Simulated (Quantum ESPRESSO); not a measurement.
# AlP/GaP(110) interfaces, stepped through the in-plane cubic lattice constant, part 3 of 10

Aim: how the results for AlP/GaP(110) interfaces change with the in-plane cubic lattice constant.

Quantum ESPRESSO 7.5; plane-wave DFT, PBE, GBRV ultrasoft pseudopotentials.

So far. Step 2 (Variable-cell relaxation, 5.43 Å):  The last row is no step: it is a fresh SCF in the final cell with a new plane-wave basis, +0 meV from the row before.

The structure was built from a prototype and need not be the compound's stable phase.

## (5) Variable-cell relaxation, 5.43 Å

System of this step: GaP, held at a = 5.43 Å in the (110) plane. It takes space group Imm2 (No. 44, orthorhombic). The conventional cell has a = 3.840 Å, b = 3.938 Å, c = 5.430 Å, α = 90.00°, β = 90.00°, γ = 90.00°. Nearest to Ga lie 4 P at 2.35 to 2.39 Å. Nearest to P lie 4 Ga at 2.35 to 2.39 Å. Farther neighbours are not listed.

The input, m0.relax.in:

```
&control
  prefix = 'm0.relax'
  outdir = './out'
  pseudo_dir = './pseudo'
  nstep = 70
  forc_conv_thr = 0.0004
  calculation = 'vc-relax'
/
&system
  ibrav = 0
  nat = 4
  ntyp = 2
  ecutwfc = 48
  ecutrho = 240
  occupations = 'smearing'
  smearing = 'fd'
  degauss = 0.002
/
&electrons
  conv_thr = 1e-09
  mixing_beta = 0.4
  electron_maxstep = 120
/
&ions
/
&cell
  cell_dofree = 'z'
  press_conv_thr = 0.4
/
ATOMIC_SPECIES
  Ga  69.7230  ga_pbe_v1.4.uspp.F.UPF
  P   30.9738  p_pbe_v1.5.uspp.F.UPF
CELL_PARAMETERS angstrom
  5.43000000000000 0.00000000000000 0.00000000000000
  0.00000000000000 3.83958982184295 0.00000000000000
  0.00000000000000 0.00000000000000 3.93788332128213
ATOMIC_POSITIONS crystal
  Ga  0.000000000000 0.000000000000 0.000000000000
  P   0.250000000000 0.500000000000 0.000000000000
  Ga  0.500000000000 0.500000000000 0.500000000000
  P   0.750000000000 0.000000000000 0.500000000000
K_POINTS automatic
  3 4 4 0 0 0
```

Command:

```console
OMP_NUM_THREADS=1 mpirun -n 4 pw.x -nk 2 -in m0.relax.in > m0.relax.out
```

The log of the run:

```text
[banner, memory and clock lines left out]
Program PWSCF v.7.5 starts

          URL

     Found identity + ( -0.5000 -0.5000 -0.5000) symmetry
     This is a supercell, fractional translations are disabled
     Message from routine setup:
     using ibrav=0 with symmetry is DISCOURAGED, use correct ibrav instead

     bravais-lattice index     =            0
     lattice parameter (alat)  =      10.2612  a.u.
     unit-cell volume          =     554.0438 (a.u.)^3
     number of atoms/cell      =            4
     number of atomic types    =            2
     number of electrons       =        48.00
     number of Kohn-Sham states=           29
     kinetic-energy cutoff     =      48.0000  Ry
     charge density cutoff     =     240.0000  Ry
     scf convergence threshold =      1.0E-09
     mixing beta               =       0.4000
     number of iterations used =            8  plain     mixing
     energy convergence thresh.=      1.0E-04
     force convergence thresh. =      4.0E-04
     press convergence thresh. =      4.0E-01
     Exchange-correlation=  SLA  PW   PBX  PBC
                           (   1   4   3   4   0   0   0)
     nstep                     =           70

     celldm(1)=  10.261213  celldm(2)=   0.000000  celldm(3)=   0.000000
     celldm(4)=   0.000000  celldm(5)=   0.000000  celldm(6)=   0.000000

     crystal axes: (cart. coord. in units of alat)
               a(1) = (   1.000000   0.000000   0.000000 )
               a(2) = (   0.000000   0.707107   0.000000 )
               a(3) = (   0.000000   0.000000   0.725209 )

     reciprocal axes: (cart. coord. in units 2 pi/alat)
               b(1) = (  1.000000  0.000000  0.000000 )
               b(2) = (  0.000000  1.414214  0.000000 )
               b(3) = (  0.000000  0.000000  1.378913 )

     PseudoPot. # 1 for Ga read from file:
     ./pseudo/ga_pbe_v1.4.uspp.F.UPF
     Pseudo is Ultrasoft + core correction, Zval = 19.0
     Generated by new atomic code, or converted to UPF format
     Using radial grid of  871 points,  6 beta functions with:
                l(1) =   0
                l(2) =   0
                l(3) =   1
                l(4) =   1
                l(5) =   2
                l(6) =   2
     Q(r) pseudized with  8 coefficients,  rinner =    1.250   1.250   1.250
                                                       1.250   1.250

     PseudoPot. # 2 for P  read from file:
     ./pseudo/p_pbe_v1.5.uspp.F.UPF
     Pseudo is Ultrasoft + core correction, Zval =  5.0
     Generated by new atomic code, or converted to UPF format
     Using radial grid of  903 points,  6 beta functions with:
                l(1) =   0
                l(2) =   0
                l(3) =   1
                l(4) =   1
                l(5) =   2
                l(6) =   2
     Q(r) pseudized with  8 coefficients,  rinner =    1.300   1.300   1.300
                                                       1.300   1.300

     atomic species   valence    mass     pseudopotential
     Ga               19.00    69.72300     Ga( 1.00)
     P                 5.00    30.97380     P ( 1.00)

      4 Sym. Ops. (no inversion) found

   Cartesian axes

     site n.     atom                  positions (alat units)
         1        Ga     tau(   1) = (   0.0000000   0.0000000   0.0000000  )
         2        P      tau(   2) = (   0.2500000   0.3535534   0.0000000  )
         3        Ga     tau(   3) = (   0.5000000   0.3535534   0.3626044  )
         4        P      tau(   4) = (   0.7500000   0.0000000   0.3626044  )

     number of k points=    18  Fermi-Dirac smearing, width (Ry)=  0.0020
                       cart. coord. in units 2pi/alat
        k(    1) = (   0.0000000   0.0000000   0.0000000), wk =   0.0416667
        k(    2) = (   0.0000000   0.0000000   0.3447283), wk =   0.0833333
        k(    3) = (   0.0000000   0.0000000  -0.6894567), wk =   0.0416667
        k(    4) = (   0.0000000   0.3535534   0.0000000), wk =   0.0833333
        k(    5) = (   0.0000000   0.3535534   0.3447283), wk =   0.1666667
        k(    6) = (   0.0000000   0.3535534  -0.6894567), wk =   0.0833333
        k(    7) = (   0.0000000  -0.7071068   0.0000000), wk =   0.0416667
        k(    8) = (   0.0000000  -0.7071068   0.3447283), wk =   0.0833333
        k(    9) = (   0.0000000  -0.7071068  -0.6894567), wk =   0.0416667
        k(   10) = (   0.3333333   0.0000000   0.0000000), wk =   0.0833333
        k(   11) = (   0.3333333   0.0000000   0.3447283), wk =   0.1666667
        k(   12) = (   0.3333333   0.0000000  -0.6894567), wk =   0.0833333
        k(   13) = (   0.3333333   0.3535534   0.0000000), wk =   0.1666667
        k(   14) = (   0.3333333   0.3535534   0.3447283), wk =   0.3333333
        k(   15) = (   0.3333333   0.3535534  -0.6894567), wk =   0.1666667
        k(   16) = (   0.3333333  -0.7071068   0.0000000), wk =   0.0833333
        k(   17) = (   0.3333333  -0.7071068   0.3447283), wk =   0.1666667
        k(   18) = (   0.3333333  -0.7071068  -0.6894567), wk =   0.0833333

     Dense  grid:    34745 G-vectors     FFT dimensions: (  54,  36,  40)

     Smooth grid:    24845 G-vectors     FFT dimensions: (  45,  36,  36)

     Initial potential from superposition of free atoms

     starting charge      45.9997, renormalised to      48.0000
     Starting wfcs are   32 randomized atomic wfcs

     per-process dynamical memory:    46.1 Mb

     Self-consistent Calculation

     iteration #  1     ecut=    48.00 Ry     beta= 0.40
     Davidson diagonalization with overlap
     ethr =  1.00E-02,  avg # of iterations =  3.7

     total energy              =    -856.05895133 Ry
     estimated scf accuracy    <      14.20348653 Ry

     iteration #  2     ecut=    48.00 Ry     beta= 0.40
     Davidson diagonalization with overlap
     ethr =  1.00E-02,  avg # of iterations =  3.0

     total energy              =    -861.72124062 Ry
     estimated scf accuracy    <       1.83076650 Ry

     iteration #  3     ecut=    48.00 Ry     beta= 0.40
     Davidson diagonalization with overlap
     ethr =  3.81E-03,  avg # of iterations =  2.0

     total energy              =    -861.78232974 Ry
     estimated scf accuracy    <       0.20589996 Ry

     iteration #  4     ecut=    48.00 Ry     beta= 0.40
     Davidson diagonalization with overlap
     ethr =  4.29E-04,  avg # of iterations =  2.0

     total energy              =    -861.83855091 Ry
     estimated scf accuracy    <       0.00451371 Ry

     iteration #  5     ecut=    48.00 Ry     beta= 0.40
     Davidson diagonalization with overlap
     ethr =  9.40E-06,  avg # of iterations =  6.1

[...]
iteration # 12     ecut=    48.00 Ry     beta= 0.40
     Davidson diagonalization with overlap
     ethr =  1.86E-12,  avg # of iterations =  3.4

     total energy              =    -861.83947326 Ry
     estimated scf accuracy    <          2.4E-10 Ry

     iteration # 13     ecut=    48.00 Ry     beta= 0.40
     Davidson diagonalization with overlap
     ethr =  5.00E-13,  avg # of iterations =  2.6

     End of self-consistent calculation

          k = 0.0000 0.0000 0.0000 (  3075 PWs)   bands (ev):

   -86.4414 -86.4407 -86.4347 -86.4346 -86.4338 -86.4334  -6.9963  -6.8844
    -6.8828  -6.8783  -6.8238  -6.8220  -6.8162  -6.7878  -6.7823  -6.7602
    -4.8225  -1.8642   0.9289   4.7695   5.0304   7.4953   7.6256   7.6579
     9.0945   9.3055   9.4784  11.3627  11.4857

          k = 0.0000 0.0000 0.3458 (  3084 PWs)   bands (ev):

   -86.4413 -86.4410 -86.4348 -86.4347 -86.4337 -86.4335  -6.9804  -6.9131
    -6.8749  -6.8658  -6.8352  -6.8307  -6.8077  -6.7858  -6.7842  -6.7689
    -4.3163  -1.9527   1.1160   3.6794   4.7787   5.4398   6.2584   7.3730
     9.8920  10.7039  11.9906  12.0387  12.0889

          k = 0.0000 0.0000-0.6916 (  3108 PWs)   bands (ev):

   -86.4413 -86.4413 -86.4348 -86.4348 -86.4337 -86.4337  -6.9538  -6.9538
    -6.8524  -6.8524  -6.8519  -6.8519  -6.7880  -6.7880  -6.7817  -6.7817
    -3.0194  -3.0194   2.2278   2.2278   4.2639   4.2639   6.4502   6.4502
    10.8255  10.8255  13.3428  13.3428  13.4865

          k = 0.0000 0.3536 0.0000 (  3094 PWs)   bands (ev):

   -86.4413 -86.4410 -86.4347 -86.4346 -86.4338 -86.4338  -6.9819  -6.9181
    -6.8725  -6.8642  -6.8398  -6.8254  -6.8064  -6.7854  -6.7847  -6.7701
    -4.2874  -1.8819   1.1227   3.7558   4.8807   5.2055   6.3406   7.2241
     9.5614  10.3789  11.8755  11.8790  12.5341

          k = 0.0000 0.3536 0.3458 (  3104 PWs)   bands (ev):

   -86.4413 -86.4410 -86.4348 -86.4347 -86.4338 -86.4337  -6.9786  -6.9494
    -6.8518  -6.8481  -6.8441  -6.8242  -6.8017  -6.7993  -6.7757  -6.7744
    -3.8022  -1.8018   1.0933   3.9049   4.0656   4.2321   5.9423   5.9680
     9.8130  11.2805  12.1633  12.4267  13.5601

          k = 0.0000 0.3536-0.6916 (  3120 PWs)   bands (ev):

   -86.4413 -86.4413 -86.4349 -86.4349 -86.4338 -86.4338  -6.9770  -6.9770
    -6.8379  -6.8379  -6.8308  -6.8308  -6.8047  -6.8047  -6.7722  -6.7722
    -2.5802  -2.5802   1.8108   1.8108   4.5996   4.5996   5.1470   5.1470
    10.4714  10.4714  11.1340  11.1340  14.2372

          k = 0.0000-0.7071 0.0000 (  3100 PWs)   bands (ev):

   -86.4412 -86.4412 -86.4347 -86.4347 -86.4338 -86.4338  -6.9601  -6.9601
    -6.8523  -6.8523  -6.8484  -6.8484  -6.7846  -6.7846  -6.7842  -6.7842
    -2.9238  -2.9238   2.2376   2.2376   4.3029   4.3029   6.2763   6.2763
    10.5341  10.5341  13.2355  13.2355  13.3505

          k = 0.0000-0.7071 0.3458 (  3114 PWs)   bands (ev):

   -86.4413 -86.4413 -86.4347 -86.4347 -86.4338 -86.4338  -6.9799  -6.9799
    -6.8372  -6.8372  -6.8304  -6.8304  -6.8046  -6.8046  -6.7711  -6.7711
    -2.5178  -2.5178   1.7732   1.7732   4.6125   4.6125   5.1381   5.1381
    10.4232  10.4232  11.0063  11.0063  13.8111

          k = 0.0000-0.7071-0.6916 (  3120 PWs)   bands (ev):

   -86.4413 -86.4412 -86.4348 -86.4348 -86.4339 -86.4339  -6.9986  -6.9986
    -6.8186  -6.8186  -6.8182  -6.8182  -6.8161  -6.8161  -6.7654  -6.7654
    -1.9110  -1.9110   0.8610   0.8610   4.9662   4.9662   4.9794   4.9794
     9.2923   9.2923   9.4577   9.4577  18.0057

          k = 0.3333 0.0000 0.0000 (  3104 PWs)   bands (ev):

   -86.4414 -86.4412 -86.4348 -86.4347 -86.4337 -86.4336  -6.9724  -6.9151
    -6.8694  -6.8668  -6.8382  -6.8336  -6.8137  -6.7954  -6.7768  -6.7657
    -4.3470  -3.0560   2.6241   5.2342   5.3611   5.4853   6.4738   6.6889
     9.2794  10.3047  10.5090  11.3631  12.9142

          k = 0.3333 0.0000 0.3458 (  3092 PWs)   bands (ev):

   -86.4412 -86.4411 -86.4348 -86.4347 -86.4337 -86.4336  -6.9650  -6.9303
    -6.8669  -6.8644  -6.8468  -6.8454  -6.8007  -6.7891  -6.7777  -6.7695
    -3.8843  -2.7785   1.7344   3.2150   4.8958   5.8244   6.7611   6.8780
     9.8452  10.3058  12.1383  12.2574  12.6334

          k = 0.3333 0.0000-0.6916 (  3078 PWs)   bands (ev):

   -86.4412 -86.4412 -86.4347 -86.4347 -86.4336 -86.4336  -6.9573  -6.9573
    -6.8586  -6.8586  -6.8556  -6.8556  -6.7839  -6.7839  -6.7757  -6.7757
    -2.8826  -2.8826   1.2303   1.2303   5.9377   5.9377   6.5144   6.5144
     9.8964   9.8964  12.2935  12.2936  12.5680

          k = 0.3333 0.3536 0.0000 (  3114 PWs)   bands (ev):

   -86.4413 -86.4411 -86.4347 -86.4347 -86.4339 -86.4338  -6.9674  -6.9346
    -6.8642  -6.8641  -6.8501  -6.8413  -6.7993  -6.7879  -6.7785  -6.7702
    -3.8533  -2.7351   1.8189   3.3363   4.8901   5.6003   6.5731   6.8283
     9.6828  10.0285  12.2565  12.4811  12.5306

          k = 0.3333 0.3536 0.3458 (  3093 PWs)   bands (ev):

   -86.4412 -86.4411 -86.4347 -86.4347 -86.4338 -86.4338  -6.9675  -6.9501
    -6.8572  -6.8507  -6.8502  -6.8375  -6.7946  -6.7916  -6.7787  -6.7774
    -3.4071  -2.4439   1.6305   2.8955   3.8369   4.8671   5.7873   6.4916
    10.8921  11.1604  12.0050  12.9482  12.9828

          k = 0.3333 0.3536-0.6916 (  3102 PWs)   bands (ev):

   -86.4412 -86.4412 -86.4348 -86.4348 -86.4338 -86.4338  -6.9701  -6.9701
    -6.8483  -6.8483  -6.8372  -6.8372  -6.7936  -6.7936  -6.7769  -6.7769
    -2.4614  -2.4614   1.3575   1.3575   4.4090   4.4090   5.7140   5.7140
    10.3502  10.3502  12.7737  12.7737  14.0361

          k = 0.3333-0.7071 0.0000 (  3092 PWs)   bands (ev):

   -86.4412 -86.4412 -86.4346 -86.4346 -86.4338 -86.4338  -6.9646  -6.9646
    -6.8556  -6.8556  -6.8550  -6.8550  -6.7805  -6.7805  -6.7771  -6.7771
    -2.7862  -2.7862   1.2684   1.2684   5.9137   5.9137   6.3410   6.3410
     9.6384   9.6384  12.2427  12.2427  12.3918

          k = 0.3333-0.7071 0.3458 (  3110 PWs)   bands (ev):

   -86.4412 -86.4412 -86.4348 -86.4347 -86.4339 -86.4339  -6.9738  -6.9738
    -6.8473  -6.8473  -6.8371  -6.8371  -6.7932  -6.7932  -6.7754  -6.7754
    -2.3993  -2.3993   1.3551   1.3551   4.3729   4.3729   5.6692   5.6692
    10.3093  10.3093  12.6417  12.6417  13.9678

          k = 0.3333-0.7071-0.6916 (  3120 PWs)   bands (ev):

   -86.4412 -86.4412 -86.4349 -86.4349 -86.4339 -86.4339  -6.9851  -6.9851
    -6.8374  -6.8374  -6.8216  -6.8216  -6.8024  -6.8024  -6.7744  -6.7744
    -1.8420  -1.8420   1.0121   1.0121   4.2757   4.2757   4.3797   4.3797
    11.1290  11.1290  11.2867  11.2867  15.2328

     the Fermi energy is     8.4349 ev

!    total energy              =    -861.83947326 Ry
     estimated scf accuracy    <          3.6E-12 Ry
     smearing contrib. (-TS)   =      -0.00000000 Ry
     internal energy E=F+TS    =    -861.83947326 Ry

     The total energy is F=E-TS. E is the sum of the following terms:
     one-electron contribution =    -795.23953959 Ry
     hartree contribution      =     414.26583274 Ry
     xc contribution           =    -108.99488433 Ry
     ewald contribution        =    -371.87088207 Ry

     convergence has been achieved in  13 iterations

     Forces acting on atoms (cartesian axes, Ry/au):

     atom    1 type  1   force =    -0.00010057    0.00000000    0.00000000
     atom    2 type  2   force =     0.00010039    0.00000000    0.00000000
     atom    3 type  1   force =    -0.00010029    0.00000000    0.00000000
     atom    4 type  2   force =     0.00010047    0.00000000    0.00000000

     Total force =     0.000201     Total SCF correction =     0.000005

     Computing stress (Cartesian axis) and pressure

          total   stress  (Ry/bohr**3)                   (kbar)     P=       14.33
   0.00008890   0.00000000   0.00000000           13.08        0.00        0.00
   0.00000000   0.00020319   0.00000000            0.00       29.89        0.00
   0.00000000   0.00000000   0.00000009            0.00        0.00        0.01

     XML data file, charge density, pseudopotentials, collected wavefunctions

                                        0.00s GPU  (    2330 calls)
```

Wall time 45 s (4 MPI ranks of Arm Neoverse V2, shared host); peak memory 0.36 GiB; 3 min of CPU time.

Step by step:

| step | energy less that of the first step (eV) | largest force (eV/Å) | volume (Å³) |
| --- | --- | --- | --- |
| 1 | 0.0000 | 0.1864 | 82.10 |
| 2 | -0.0028 | 0.1036 | 81.96 |
| 3 | -0.0039 | 0.0002 | 81.82 |
| 4 | -0.0040 | 0.0025 | 81.83 |
| 5 | -0.0040 | 0.0026 | 81.85 |
| 6 | -0.0036 | 0.0026 | 81.85 |

| cell as run | before | after | change |
| --- | --- | --- | --- |
| a (Å) | 5.430 | 5.430 | +0.0 % |
| b (Å) | 3.840 | 3.840 | +0.0 % |
| c (Å) | 3.938 | 3.926 | -0.3 % |
| volume (Å³/atom) | 20.53 | 20.46 | -0.3 % |

The relaxed structure:

```cif
data_structure
_symmetry_space_group_name_H-M 'P 1'
_symmetry_Int_Tables_number 1
_cell_length_a 5.4300
_cell_length_b 3.8396
_cell_length_c 3.9259
_cell_angle_alpha 90.000
_cell_angle_beta 90.000
_cell_angle_gamma 90.000
_cell_volume 81.85
loop_
_atom_site_label
_atom_site_type_symbol
_atom_site_fract_x
_atom_site_fract_y
_atom_site_fract_z
_atom_site_occupancy
Ga1 Ga 0.99845 0.00000 0.00000 1
P2 P 0.25155 0.50000 0.00000 1
Ga3 Ga 0.49845 0.50000 0.50000 1
P4 P 0.75155 0.00000 0.50000 1
```

 The last row is no step: it is a fresh SCF in the final cell with a new plane-wave basis, +0 meV from the row before.

This step gave:

| Quantity | Value |
| --- | --- |
| free energy | -11725.9234 eV |
| Fermi energy | 8.435 eV |

(Part 3 of 10 ends here.)

[Logs are printed without paths, hosts, clocks, repeated set-up lines and the standing remarks that a program may print on its own settings, such as how far it seeks lower states.]

[Hosts, paths, dates, database ids (printed as entryN), source tags and the programs' standing remarks are cut or masked in the printed files.]

[Maps of the electrostatic potential energy from the unnamed code leave out the sawtooth potential of an applied field or a dipole correction, so their vacuum need not be flat; planar profiles and work functions include it.]
